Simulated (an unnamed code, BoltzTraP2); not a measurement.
# Band extrema and thermoelectric coefficients of LiBeH3 (invented, perovskite type), part 3 of 3

Aim: where do the bands of LiBeH3 (invented, perovskite type) have their extrema, how heavy are electrons and holes, and what Seebeck coefficient follows?

unnamed code; DFT PBEsol, scalar-relativistic, plane waves, PAW.

So far, gap on the ground-state mesh (eV): step 2 (a first look on a coarse mesh) 0.171; step 3 (relaxing cell and atoms) 1.14; step 4 (relaxing cell and atoms, k-mesh 8×8×8, smearing width 0.02 eV) 1.15; step 7 (k-mesh 8×8×8, smearing width 0.01 eV, other band count) 1.15.

**9. The same bands in BoltzTraP2**

BoltzTraP2 reads the same dense bands, as an independent check.

This step: DFT PBEsol, scalar-relativistic, plane waves, PAW; rigid bands, constant relaxation time (BoltzTraP2 26.3.1).

Command:

```sh
$ btp2 -vv -n 4 interpolate -m 10 -e -0.1 -E 0.1 boltztrap.boltztrap
$ btp2 -vv -n 4 integrate interpolation.bt2 300:801:250
```

Numbers of over 12 decimals in the logs are rounded to 6 here.

Log:

```text
[... loader messages cut ...]
INFO    │ successfully loaded a VASP calculation
INFO    │ Fermi energy: 0.180844
INFO    │ Number of independent second-order linear response tensors: 1
INFO    │ Nvalence (before BANDANA) = 8.0
INFO    │ BANDANA output
INFO    │ 2 -0.109037 0.130769 True
INFO    │ 3 -0.053432 0.159670 True
INFO    │ 4 0.202014 0.330137 True
INFO    │ 5 0.226767 0.407409 True
INFO    │ 6 0.226767 0.463415 True
INFO    │ 7 0.226767 0.556364 True
INFO    │ Nvalence (after BANDANA chops off low and high lying bands) = 4.0
INFO    │ there are 165 irreducible k points in the input
INFO    │ 1650 irreducible k points have been requested
INFO    │ 48 unique rotations
INFO    │ 79200 total k points in the sphere
INFO    │ 2005 irreducible k points have been generated
INFO    │ the interpolation took 0.719 s
INFO    │ about to save the results to <dir>
INFO    │ saving the results took 0.169 s
INFO    │ successfully loaded a BT2 calculation
INFO    │ Fermi energy: 0.180844
INFO    │ sucessfully loaded interpolation.bt2
INFO    │ rebuilding the bands took 1.26 s
INFO    │ computing the DOS took 0.72 s
INFO    │ smoothing the DOS took 0.000975 s
INFO    │ Temperatures: [300. 550. 800.]
INFO    │ Fermi level from DFT: 0.180844
INFO    │ Refined Fermi level: 0.181059
INFO    │ Intrinsic chemical potential for each T: [0.1810593 0.1810593 0.1810593]
INFO    │ Chemical potentials: [-0.08525146 -0.08477675 -0.08430205 ...  0.53281737  0.53329208
INFO    │   0.53376678]
INFO    │ computing the FD moments took 0.92 s
INFO    │ trace output file: interpolation.trace
INFO    │ conductivity/seebeck output file: interpolation.condtens
INFO    │ Hall coefficient output file: interpolation.halltens
INFO    │ JSON output file: interpolation.btj
```

Elapsed: 9.3 s, on 4 threads of Intel Xeon Platinum 8259CL at 2.50GHz (Skylake/Cascade Lake), shared host; peak memory 0.49 GiB; 12 s of CPU time.

Resolved: 1.6 or more steps of the interpolation mesh to the thermal or Fermi wavevector, and some 400 points in the thermal shell; interpolated between the rows of .condtens and .halltens to the stated doping; x, y and z agree. Transport, by row:

| T (K) | doping (cm^-3, + holes) | mu - E_VBM (eV) | S x (uV/K) | sigma/tau x (1/(Ω m s)) | kappa_e/tau x (W/(m K s)) | R_H xyz, B along z (cm³/C) | resolved by the mesh |
| --- | --- | --- | --- | --- | --- | --- | --- |
| 300 | -1.00e21 | 1.532 | -27.2 | 3.31e19 | 2.10e14 | -0.00219 | yes |
| 300 | -3.00e20 | 1.359 | -65.6 | 9.51e18 | 6.98e13 | -0.0152 | yes |
| 300 | -1.00e20 | 1.265 | -97.4 | 3.25e18 | 2.52e13 | -0.0589 | yes |
| 300 | -3.00e19 | 1.198 | -146.7 | 1.16e18 | 7.54e12 | -0.209 | no |
| 300 | -1.00e19 | 1.156 | -223.8 | 4.22e17 | 2.50e12 | -0.626 | yes |
| 300 | -1.00e18 | 1.091 | -411.5 | 4.48e16 | 2.52e11 | -6.18 | yes |
| 300 | 1.00e18 | 0.0754 | 463.9 | 1.05e17 | 5.56e11 | 5.02 | no |
| 300 | 1.00e19 | 0.0115 | 265.9 | 1.05e18 | 5.94e12 | 0.502 | no |
| 300 | 3.00e19 | -0.026 | 178.5 | 3.04e18 | 1.95e13 | 0.173 | no |
| 300 | 1.00e20 | -0.0889 | 117.7 | 9.94e18 | 6.27e13 | 0.0519 | no |
| 300 | 3.00e20 | -0.1903 | 56.5 | 2.78e19 | 2.20e14 | 0.0182 | no |
| 300 | 1.00e21 | -0.414 | 43 | 9.50e19 | 6.39e14 | 0.00488 | no |
| 550 | -1.00e21 | 1.524 | -70.1 | 3.14e19 | 4.17e14 | -0.00246 | yes |
| 550 | -3.00e20 | 1.346 | -116.9 | 9.56e18 | 1.24e14 | -0.0138 | yes |
| 550 | -1.00e20 | 1.242 | -170.2 | 3.28e18 | 4.44e13 | -0.0524 | yes |
| 550 | -3.00e19 | 1.161 | -244.6 | 1.05e18 | 1.39e13 | -0.193 | yes |
| 550 | -1.00e19 | 1.101 | -328.6 | 3.63e17 | 4.67e12 | -0.592 | yes |
| 550 | -1.00e18 | 0.9875 | -521.8 | 3.70e16 | 4.68e11 | -5.97 | yes |
| 550 | 1.00e18 | 0.1823 | 545.8 | 1.01e17 | 1.05e12 | 5.13 | yes |
| 550 | 1.00e19 | 0.07 | 349.2 | 1.01e18 | 1.05e13 | 0.514 | yes |
| 550 | 3.00e19 | 0.011 | 258.7 | 3.00e18 | 3.19e13 | 0.172 | yes |
| 550 | 1.00e20 | -0.0696 | 166.9 | 9.96e18 | 1.08e14 | 0.0513 | no |
| 550 | 3.00e20 | -0.1818 | 96.8 | 2.90e19 | 3.50e14 | 0.0172 | no |
| 550 | 1.00e21 | -0.4077 | 51.7 | 9.23e19 | 1.15e15 | 0.00504 | no |
| 800 | -1.00e21 | 1.511 | -102.7 | 3.13e19 | 6.23e14 | -0.00255 | yes |
| 800 | -3.00e20 | 1.324 | -160 | 9.54e18 | 1.83e14 | -0.0126 | yes |
| 800 | -1.00e20 | 1.207 | -227.3 | 3.26e18 | 6.35e13 | -0.046 | yes |
| 800 | -3.00e19 | 1.106 | -315 | 1.00e18 | 1.97e13 | -0.167 | yes |
| 800 | -1.00e19 | 1.025 | -403.9 | 3.40e17 | 6.63e12 | -0.515 | yes |
| 800 | -1.00e18 | 0.8637 | -597.9 | 3.42e16 | 7.45e11 | -5.19 | yes |
| 800 | 1.00e18 | 0.3051 | 596.3 | 9.91e16 | 1.51e12 | 5.13 | yes |
| 800 | 1.00e19 | 0.1439 | 399.1 | 9.89e17 | 1.49e13 | 0.514 | yes |
| 800 | 3.00e19 | 0.0625 | 306.6 | 2.96e18 | 4.48e13 | 0.171 | yes |
| 800 | 1.00e20 | -0.0397 | 209.6 | 9.79e18 | 1.52e14 | 0.0513 | yes |
| 800 | 3.00e20 | -0.1666 | 131.5 | 2.87e19 | 4.80e14 | 0.0171 | no |
| 800 | 1.00e21 | -0.3994 | 70.8 | 9.08e19 | 1.65e15 | 0.00509 | yes |

Where its mesh resolves the carriers it lies within 14 µV/K of the own sums, in the mean over directions.

**10. What came out**

```yaml
gap: 1.152 eV, indirect
valence_band_maximum: X
conduction_band_minimum: R
electron_masses_m: 0.553, 0.553, 0.553
hole_masses_m: 0.19, 0.19, 1.65
hole_valleys: 3
seebeck_coefficient_at_300_k_n_type_1e19_cm_minus3_x_y_z: -229, -229, -229 µV/K
seebeck_coefficient_at_300_k_p_type_1e19_cm_minus3_x_y_z: 273, 273, 273 µV/K
```

LiBeH3 (invented, perovskite type) has an indirect gap of 1.15 eV at this level, from X to R, with conductivity masses of 0.55 mₑ (from the curvature) for electrons and 0.27 mₑ for holes. The conduction valley is nearly isotropic. At low doping and high temperature, carriers excited across this gap cut the Seebeck coefficient and raise the Lorenz number. BoltzTraP2 and the finer own interpolation differ by 5 µV/K in the median over 5 shared points, 13 at most. Between 1e17 and 1e18 cm⁻³ the Seebeck coefficient of holes falls by 198 µV/K, the (k/e) ln 10 = 198 µV/K a decade of a non-degenerate gas. The Lorenz number goes from 1.85 there (1.86 for one parabolic band at constant τ) to 2.37 at 1e21 cm⁻³, near the degenerate limit of 2.44, in 1e-8 V²/K². Semilocal functionals usually give gaps that are too small, and light masses that are too light along with them. The structure was built on a prototype and is not known to exist; its stability against other structures was not tested.

[Launcher and loader lines and one remark on files are left out of these logs.]

[Logs are printed without paths, hosts, clocks, repeated set-up lines and the standing remarks that a program may print on its own settings, such as how far it seeks lower states.]

[Hosts, paths, dates, database ids (printed as entryN), source tags and the programs' standing remarks are cut or masked in the printed files.]
